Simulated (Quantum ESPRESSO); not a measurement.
# GeCl2 (invented, CdI2 type): deformation potentials from strained cells, part 2 of 3

What does a small strain do to the gap and valleys of GeCl2 (invented, CdI2 type)? The cell was relaxed beforehand at this level; its volume lies 15.0 % over that of the starting entry.

Quantum ESPRESSO 7.5; DFT PBEsol, scalar-relativistic, plane waves, GBRV ultrasoft pseudopotentials.

So far. Step 2 (Ground state): At this level the gap is 2.34 eV on the k-mesh of the self-consistent run, which can miss the band edges. Step 3 (Curvature at the band edges): The refined gap is 2.342 eV, within a few meV of the value on the ground-state mesh.

### 8. Ground state of the strained cell: along x, +1 %

A stretch along x gives the potentials and stresses for that axis.

The cell differs from the one that the last finished run ended in (a 3.813 → 3.890 Å, b 3.813 → 3.861 Å, c 6.174 → 6.237 Å, γ 120.0 → 120.2°).

File relax.in:

```
&CONTROL
  calculation   = 'relax'
  prefix        = 'x'
  outdir        = './tmp'
  pseudo_dir    = './pseudo'
  tprnfor       = .true.
  tstress       = .true.
  forc_conv_thr = 1.5d-04
  etot_conv_thr = 1.0d-06
  nstep         = 40
/
&SYSTEM
  ibrav       = 0
  nat         = 3
  ntyp        = 2
  ecutwfc     = 45.0
  ecutrho     = 270.0
  occupations = 'fixed'
  nbnd        = 16
/
&ELECTRONS
  conv_thr         = 1.0d-10
  mixing_beta      = 0.7
  electron_maxstep = 100
/
&IONS
/
ATOMIC_SPECIES
 Ge     72.6300  Ge.upf
 Cl     35.4500  Cl.upf
CELL_PARAMETERS angstrom
     3.889867213    0.000000000    0.000000000
    -1.944933606    3.335370122    0.000000000
     0.000000000    0.000000000    6.236632778
ATOMIC_POSITIONS crystal
 Ge     0.000000000   0.000000000   0.000000000
 Cl     0.333333333   0.666666667   0.235286238
 Cl     0.666666667   0.333333333   0.764713762
K_POINTS automatic
 6 6 4 0 0 0
```

On the command line:

```sh
$ OMP_NUM_THREADS=1 mpirun -n 4 pw.x -nk 4 -in relax.in > relax.out
```

Log:

```text
[banner, memory and clock lines left out]
Program PWSCF v.7.5

     Message from routine setup:
     using ibrav=0 with symmetry is DISCOURAGED, use correct ibrav instead

     G-vector sticks info

     bravais-lattice index     =            0
     lattice parameter (alat)  =       7.3508  a.u.
     unit-cell volume          =     546.0414 (a.u.)^3
     number of atoms/cell      =            3
     number of atomic types    =            2
     number of electrons       =        28.00
[...]
bfgs converged in   9 scf cycles and   8 bfgs steps
     (criteria: energy <  1.0E-06 Ry, force <  1.5E-04 Ry/Bohr)

     End of BFGS Geometry Optimization

     Final energy             =    -279.7635002839 Ry

     File ./tmp/x.bfgs deleted, as requested
Begin final coordinates

ATOMIC_POSITIONS (crystal)
[...]
Cl               0.3342088149        0.6684176308        0.2335458468
Cl               0.6657911851        0.3315823692        0.7664541532
End final coordinates

     XML data file, charge density, pseudopotentials, collected wavefunctions
[key lines of the parts left out:]
!    total energy              =    -279.76350028 Ry
convergence has been achieved in   5 iterations
```

Elapsed: 58 s, on 4 MPI ranks of Arm Neoverse V2, shared host; peak memory 0.15 GiB.

Relaxation path:

| step | energy less that of the first step (eV) | largest force (eV/Å) |
| --- | --- | --- |
| 1 | 0.0000 | 0.0552 |
| 2 | -0.0001 | 0.0501 |
| 3 | -0.0002 | 0.0442 |
| 4 | -0.0004 | 0.0355 |
| 5 | -0.0005 | 0.0227 |
| 6 | -0.0007 | 0.0062 |
| 7 | -0.0007 | 0.0054 |
| 8 | -0.0007 | 0.0050 |
| 9 | -0.0007 | 0.0042 |

The atoms that moved most (Å):

| atom | dx | dy | dz | length |
| --- | --- | --- | --- | --- |
| Cl2 | 0.000 | 0.006 | -0.011 | 0.012 |
| Cl3 | 0.000 | -0.006 | 0.011 | 0.012 |

The relaxed structure:

```cif
data_structure
_symmetry_space_group_name_H-M 'P 1'
_symmetry_Int_Tables_number 1
_cell_length_a 3.8899
_cell_length_b 3.8610
_cell_length_c 6.2366
_cell_angle_alpha 90.000
_cell_angle_beta 90.000
_cell_angle_gamma 120.247
_cell_volume 80.91
loop_
_atom_site_label
_atom_site_type_symbol
_atom_site_fract_x
_atom_site_fract_y
_atom_site_fract_z
_atom_site_occupancy
Ge1 Ge 0.00000 0.00000 0.00000 1
Cl2 Cl 0.33421 0.66842 0.23355 1
Cl3 Cl 0.66579 0.33158 0.76645 1
```

The relaxation ends 0.2 meV an atom lower, with a largest force of 0.0042 eV/Å.

### 9. Strained cell: along x, +1 %

File bands.in:

```
&CONTROL
  verbosity = 'high'
  calculation   = 'bands'
  prefix        = 'x'
  outdir        = './tmp'
  pseudo_dir    = './pseudo'
/
&SYSTEM
  nbnd = 20
  ibrav       = 0
  nat         = 3
  ntyp        = 2
  ecutwfc     = 45.0
  ecutrho     = 270.0
  occupations = 'fixed'
/
&ELECTRONS
  diago_full_acc = .true.
  diago_thr_init = 1.0d-9
  conv_thr         = 1.0d-10
  mixing_beta      = 0.7
  electron_maxstep = 100
/
ATOMIC_SPECIES
 Ge     72.6300  Ge.upf
 Cl     35.4500  Cl.upf
CELL_PARAMETERS angstrom
     3.889867213    0.000000000    0.000000000
    -1.944933606    3.335370122    0.000000000
     0.000000000    0.000000000    6.236632778
ATOMIC_POSITIONS crystal
 Ge     0.000000000   0.000000000   0.000000000
 Cl     0.334208815   0.668417631   0.233545847
 Cl     0.665791185   0.331582369   0.766454153
K_POINTS crystal
 2
   0.000000000  0.000000000  0.500000000 1
   0.333333333  0.333333333  0.500000000 1
```

On the command line:

```sh
$ OMP_NUM_THREADS=1 mpirun -n 4 pw.x -nk 4 -in bands.in > bands.out
```

Log:

```text
[banner, memory and clock lines left out]
Program PWSCF v.7.5

     Atomic positions and unit cell read from directory:
     ./tmp/x.save/

     Message from routine setup:
     using ibrav=0 with symmetry is DISCOURAGED, use correct ibrav instead

     Message from routine divide_et_impera:
     suboptimal parallelization: some nodes have no k-points

     G-vector sticks info

     bravais-lattice index     =            0
     lattice parameter (alat)  =       7.3508  a.u.
     unit-cell volume          =     546.0414 (a.u.)^3
     number of atoms/cell      =            3
[...]
Computing kpt #:     1  of     1 on this pool

     ethr =  1.00E-09,  avg # of iterations = 38.5

     End of band structure calculation

          k = 0.0000 0.0000 0.3119 (  2794 PWs)   bands (ev):

   -21.1951 -21.1947 -21.1939 -21.1888 -21.1880 -12.1813 -11.5424  -3.7701
     0.3899   0.6266   0.6678   0.7622   0.7887   2.3171   5.0544   6.5632
     6.6038  11.1947  11.5387  11.8318

          k = 0.3333 0.5831 0.3119 (  2772 PWs)   bands (ev):

   -21.1987 -21.1985 -21.1896 -21.1866 -21.1856 -11.3691 -11.3655  -4.7322
    -1.3534  -1.3442  -0.8347   0.8684   0.8836   2.7488   7.0304   7.0627
     7.6623  11.6415  11.8633  11.9231

     XML data file, pseudopotentials, collected wavefunctions
```

The job ended after 1.5 s (4 MPI ranks; peak memory 0.15 GiB).

From the highest filled level of the list; bands 1 to 14 are filled. Levels at the listed points:

| k1 | k2 | k3 | band 12 (eV) | band 13 (eV) | band 14 (eV) | band 15 (eV) | band 16 (eV) | band 17 (eV) |
| --- | --- | --- | --- | --- | --- | --- | --- | --- |
| 0 | 0 | 0.5 | -1.987 | -1.96 | -0.4317 | 2.306 | 3.814 | 3.855 |
| 0.3333 | 0.3333 | 0.5 | -1.88 | -1.865 | 0 | 4.282 | 4.314 | 4.913 |

### 10. Ground state of the strained cell: along x, -1 %

The opposite sign, so that central differences cancel the even orders.

The cell differs from the one that the last finished run ended in (a 3.890 → 3.813 Å, b 3.861 → 3.842 Å, γ 120.2 → 119.8°).

relax.in: that of step 8 with these lines changed.

```diff
@@ -31,4 +31,4 @@
 CELL_PARAMETERS angstrom
-     3.889867213    0.000000000    0.000000000
-    -1.944933606    3.335370122    0.000000000
+     3.812840139    0.000000000    0.000000000
+    -1.906420070    3.335370122    0.000000000
      0.000000000    0.000000000    6.236632778
```

On the command line:

```sh
$ OMP_NUM_THREADS=1 mpirun -n 4 pw.x -nk 4 -in relax.in > relax.out
```

Log:

```text
[banner, memory and clock lines left out]
Program PWSCF v.7.5

     Message from routine setup:
     using ibrav=0 with symmetry is DISCOURAGED, use correct ibrav instead

     G-vector sticks info

     bravais-lattice index     =            0
     lattice parameter (alat)  =       7.2052  a.u.
     unit-cell volume          =     535.2287 (a.u.)^3
     number of atoms/cell      =            3
     number of atomic types    =            2
     number of electrons       =        28.00
[...]
bfgs converged in   9 scf cycles and   8 bfgs steps
     (criteria: energy <  1.0E-06 Ry, force <  1.5E-04 Ry/Bohr)

     End of BFGS Geometry Optimization

     Final energy             =    -279.7634901823 Ry

     File ./tmp/x.bfgs deleted, as requested
Begin final coordinates

ATOMIC_POSITIONS (crystal)
[...]
Cl               0.3324456411        0.6648912831        0.2370504568
Cl               0.6675543589        0.3351087169        0.7629495432
End final coordinates

     XML data file, charge density, pseudopotentials, collected wavefunctions
[key lines of the parts left out:]
!    total energy              =    -279.76349018 Ry
convergence has been achieved in   5 iterations
```

Elapsed: 57 s, on 4 MPI ranks; peak memory 0.15 GiB; 3.8 min of CPU time.

Relaxation path:

| step | energy less that of the first step (eV) | largest force (eV/Å) |
| --- | --- | --- |
| 1 | 0.0000 | 0.0606 |
| 2 | -0.0001 | 0.0543 |
| 3 | -0.0003 | 0.0475 |
| 4 | -0.0005 | 0.0374 |
| 5 | -0.0006 | 0.0225 |
| 6 | -0.0007 | 0.0059 |
| 7 | -0.0007 | 0.0055 |
| 8 | -0.0007 | 0.0050 |
| 9 | -0.0008 | 0.0042 |

The atoms that moved most (Å):

| atom | dx | dy | dz | length |
| --- | --- | --- | --- | --- |
| Cl3 | 0.000 | 0.006 | -0.011 | 0.012 |
| Cl2 | 0.000 | -0.006 | 0.011 | 0.012 |

The relaxed structure:

```
CELL_PARAMETERS angstrom
3.81284 0.00000 0.00000
-1.90642 3.33537 0.00000
0.00000 0.00000 6.23663
ATOMIC_POSITIONS crystal
Ge 0.00000 0.00000 0.00000
Cl 0.33245 0.66489 0.23705
Cl 0.66755 0.33511 0.76295
```

The relaxation ends 0.3 meV an atom lower, with a largest force of 0.0042 eV/Å.

### 11. Strained cell: along x, -1 %

bands.in: that of step 9 with these lines changed.

```diff
@@ -27,4 +27,4 @@
 CELL_PARAMETERS angstrom
-     3.889867213    0.000000000    0.000000000
-    -1.944933606    3.335370122    0.000000000
+     3.812840139    0.000000000    0.000000000
+    -1.906420070    3.335370122    0.000000000
      0.000000000    0.000000000    6.236632778
@@ -32,4 +32,4 @@
  Ge     0.000000000   0.000000000   0.000000000
- Cl     0.334208815   0.668417631   0.233545847
- Cl     0.665791185   0.331582369   0.766454153
+ Cl     0.332445641   0.664891283   0.237050457
+ Cl     0.667554359   0.335108717   0.762949543
 K_POINTS crystal
```

On the command line:

```sh
$ OMP_NUM_THREADS=1 mpirun -n 4 pw.x -nk 4 -in bands.in > bands.out
```

Log:

```text
[banner, memory and clock lines left out]
Program PWSCF v.7.5

     Atomic positions and unit cell read from directory:
     ./tmp/x.save/

     Message from routine setup:
     using ibrav=0 with symmetry is DISCOURAGED, use correct ibrav instead

     Message from routine divide_et_impera:
     suboptimal parallelization: some nodes have no k-points

     G-vector sticks info

     bravais-lattice index     =            0
     lattice parameter (alat)  =       7.2052  a.u.
     unit-cell volume          =     535.2287 (a.u.)^3
     number of atoms/cell      =            3
[...]
Computing kpt #:     1  of     1 on this pool

     ethr =  1.00E-09,  avg # of iterations = 39.5

     End of band structure calculation

          k = 0.0000 0.0000 0.3057 (  2762 PWs)   bands (ev):

   -20.9829 -20.9818 -20.9804 -20.9761 -20.9753 -12.0356 -11.4128  -3.6469
     0.4717   0.8473   0.8884   0.9880   1.0179   2.6127   5.3213   6.8254
     6.8672  11.4979  11.6130  12.0778

          k = 0.3333 0.5716 0.3057 (  2722 PWs)   bands (ev):

   -20.9860 -20.9858 -20.9751 -20.9743 -20.9732 -11.1988 -11.1955  -4.5387
    -1.2084  -1.1992  -0.7143   1.0142   1.0285   2.9415   7.1448   7.1807
     7.9180  11.8197  12.1461  12.2020

     XML data file, pseudopotentials, collected wavefunctions
```

Elapsed: 1.5 s, on 4 MPI ranks; peak memory 0.15 GiB.

From the highest filled level of the list; bands 1 to 14 are filled. Levels at the listed points:

| k1 | k2 | k3 | band 12 (eV) | band 13 (eV) | band 14 (eV) | band 15 (eV) | band 16 (eV) | band 17 (eV) |
| --- | --- | --- | --- | --- | --- | --- | --- | --- |
| 0 | 0 | 0.5 | -1.954 | -1.924 | -0.3287 | 2.38 | 3.884 | 3.926 |
| 0.3333 | 0.3333 | 0.5 | -1.927 | -1.913 | 0 | 4.203 | 4.239 | 4.976 |

### 12. Ground state of the strained cell: along z, +1 %

A stretch along z gives the potentials and stresses for that axis.

The cell differs from the one that the last finished run ended in (a 3.813 → 3.851 Å, b 3.842 → 3.851 Å, c 6.237 → 6.299 Å, γ 119.8 → 120.0°).

relax.in: that of step 10 with these lines changed.

```diff
@@ -31,5 +31,5 @@
 CELL_PARAMETERS angstrom
-     3.812840139    0.000000000    0.000000000
-    -1.906420070    3.335370122    0.000000000
-     0.000000000    0.000000000    6.236632778
+     3.851353676    0.000000000    0.000000000
+    -1.925676838    3.335370122    0.000000000
+     0.000000000    0.000000000    6.298999106
 ATOMIC_POSITIONS crystal
```

On the command line:

```sh
$ OMP_NUM_THREADS=1 mpirun -n 4 pw.x -nk 4 -in relax.in > relax.out
```

Log:

```text
[banner, memory and clock lines left out]
Program PWSCF v.7.5

     Message from routine setup:
     using ibrav=0 with symmetry is DISCOURAGED, use correct ibrav instead

     G-vector sticks info

     bravais-lattice index     =            0
     lattice parameter (alat)  =       7.2780  a.u.
     unit-cell volume          =     546.0414 (a.u.)^3
     number of atoms/cell      =            3
     number of atomic types    =            2
     number of electrons       =        28.00
[...]
bfgs converged in   7 scf cycles and   6 bfgs steps
     (criteria: energy <  1.0E-06 Ry, force <  1.5E-04 Ry/Bohr)

     End of BFGS Geometry Optimization

     Final energy             =    -279.7635694441 Ry

     File ./tmp/x.bfgs deleted, as requested
Begin final coordinates

ATOMIC_POSITIONS (crystal)
[...]
Cl               0.3333333330        0.6666666670        0.2330669425
Cl               0.6666666670        0.3333333330        0.7669330575
End final coordinates

     XML data file, charge density, pseudopotentials, collected wavefunctions
[key lines of the parts left out:]
!    total energy              =    -279.76356944 Ry
convergence has been achieved in   3 iterations
```

Wall time 29 s (4 MPI ranks); peak memory 0.15 GiB.

The relaxation ends 0.3 meV an atom lower, with a largest force of 2.4e-5 eV/Å.

### 13. Strained cell: along z, +1 %

bands.in: that of step 11 with these lines changed.

```diff
@@ -27,9 +27,9 @@
 CELL_PARAMETERS angstrom
-     3.812840139    0.000000000    0.000000000
-    -1.906420070    3.335370122    0.000000000
-     0.000000000    0.000000000    6.236632778
+     3.851353676    0.000000000    0.000000000
+    -1.925676838    3.335370122    0.000000000
+     0.000000000    0.000000000    6.298999106
 ATOMIC_POSITIONS crystal
  Ge     0.000000000   0.000000000   0.000000000
- Cl     0.332445641   0.664891283   0.237050457
- Cl     0.667554359   0.335108717   0.762949543
+ Cl     0.333333333   0.666666667   0.233066942
+ Cl     0.666666667   0.333333333   0.766933058
 K_POINTS crystal
```

On the command line:

```sh
$ OMP_NUM_THREADS=1 mpirun -n 4 pw.x -nk 4 -in bands.in > bands.out
```

Log:

```text
[banner, memory and clock lines left out]
Program PWSCF v.7.5

     Atomic positions and unit cell read from directory:
     ./tmp/x.save/

     Message from routine setup:
     using ibrav=0 with symmetry is DISCOURAGED, use correct ibrav instead

     Message from routine divide_et_impera:
     suboptimal parallelization: some nodes have no k-points

     G-vector sticks info

     bravais-lattice index     =            0
     lattice parameter (alat)  =       7.2780  a.u.
     unit-cell volume          =     546.0414 (a.u.)^3
     number of atoms/cell      =            3
[...]
Computing kpt #:     1  of     1 on this pool

     ethr =  1.00E-09,  avg # of iterations = 31.0

     End of band structure calculation

          k = 0.0000 0.0000 0.3057 (  2810 PWs)   bands (ev):

   -21.1848 -21.1848 -21.1838 -21.1785 -21.1785 -12.2062 -11.5659  -3.8112
     0.3609   0.6650   0.6650   0.7919   0.7919   2.3461   5.0954   6.6217
     6.6217  11.1271  11.4934  11.9436

          k = 0.3333 0.5774 0.3057 (  2778 PWs)   bands (ev):

   -21.1886 -21.1886 -21.1787 -21.1763 -21.1763 -11.3767 -11.3767  -4.7313
    -1.3589  -1.3589  -0.8602   0.8368   0.8368   2.7381   7.0205   7.0205
     7.6988  11.6390  11.9213  11.9213

     XML data file, pseudopotentials, collected wavefunctions
```

Run time: 1.4 s. Hardware: 4 MPI ranks; peak memory 0.15 GiB; 5.5 s of CPU time.

From the highest filled level of the list; bands 1 to 14 are filled. Levels at the listed points:

| k1 | k2 | k3 | band 12 (eV) | band 13 (eV) | band 14 (eV) | band 15 (eV) | band 16 (eV) | band 17 (eV) |
| --- | --- | --- | --- | --- | --- | --- | --- | --- |
| 0 | 0 | 0.5 | -1.946 | -1.946 | -0.392 | 2.357 | 3.884 | 3.884 |
| 0.3333 | 0.3333 | 0.5 | -1.901 | -1.901 | 0 | 4.282 | 4.282 | 4.961 |

### 14. Ground state of the strained cell: along z, -1 %

The opposite sign, so that central differences cancel the even orders.

The cell differs from the one that the last finished run ended in (c 6.299 → 6.174 Å).

relax.in: that of step 12 with these lines changed.

```diff
@@ -33,3 +33,3 @@
     -1.925676838    3.335370122    0.000000000
-     0.000000000    0.000000000    6.298999106
+     0.000000000    0.000000000    6.174266450
 ATOMIC_POSITIONS crystal
```

On the command line:

```sh
$ OMP_NUM_THREADS=1 mpirun -n 4 pw.x -nk 4 -in relax.in > relax.out
```

Log:

```text
[banner, memory and clock lines left out]
Program PWSCF v.7.5

     Message from routine setup:
     using ibrav=0 with symmetry is DISCOURAGED, use correct ibrav instead

     G-vector sticks info

     bravais-lattice index     =            0
     lattice parameter (alat)  =       7.2780  a.u.
     unit-cell volume          =     535.2287 (a.u.)^3
     number of atoms/cell      =            3
     number of atomic types    =            2
     number of electrons       =        28.00
[...]
bfgs converged in   7 scf cycles and   6 bfgs steps
     (criteria: energy <  1.0E-06 Ry, force <  1.5E-04 Ry/Bohr)

     End of BFGS Geometry Optimization

     Final energy             =    -279.7635594287 Ry

     File ./tmp/x.bfgs deleted, as requested
Begin final coordinates

ATOMIC_POSITIONS (crystal)
[...]
Cl               0.3333333330        0.6666666670        0.2375765046
Cl               0.6666666670        0.3333333330        0.7624234954
End final coordinates

     XML data file, charge density, pseudopotentials, collected wavefunctions
[key lines of the parts left out:]
!    total energy              =    -279.76355943 Ry
convergence has been achieved in   3 iterations
```

The job ended after 28 s (4 MPI ranks; peak memory 0.15 GiB; 1.9 min of CPU time).

The relaxation ends 0.3 meV an atom lower, with a largest force of 9.7e-5 eV/Å.

(Continued in part 3 of 3.)

[Launcher and loader lines and one remark on files are left out of these logs.]

[Logs are printed without paths, hosts, clocks, repeated set-up lines and the standing remarks that a program may print on its own settings, such as how far it seeks lower states.]

[Hosts, paths, dates, database ids (printed as entryN), source tags and the programs' standing remarks are cut or masked in the printed files.]
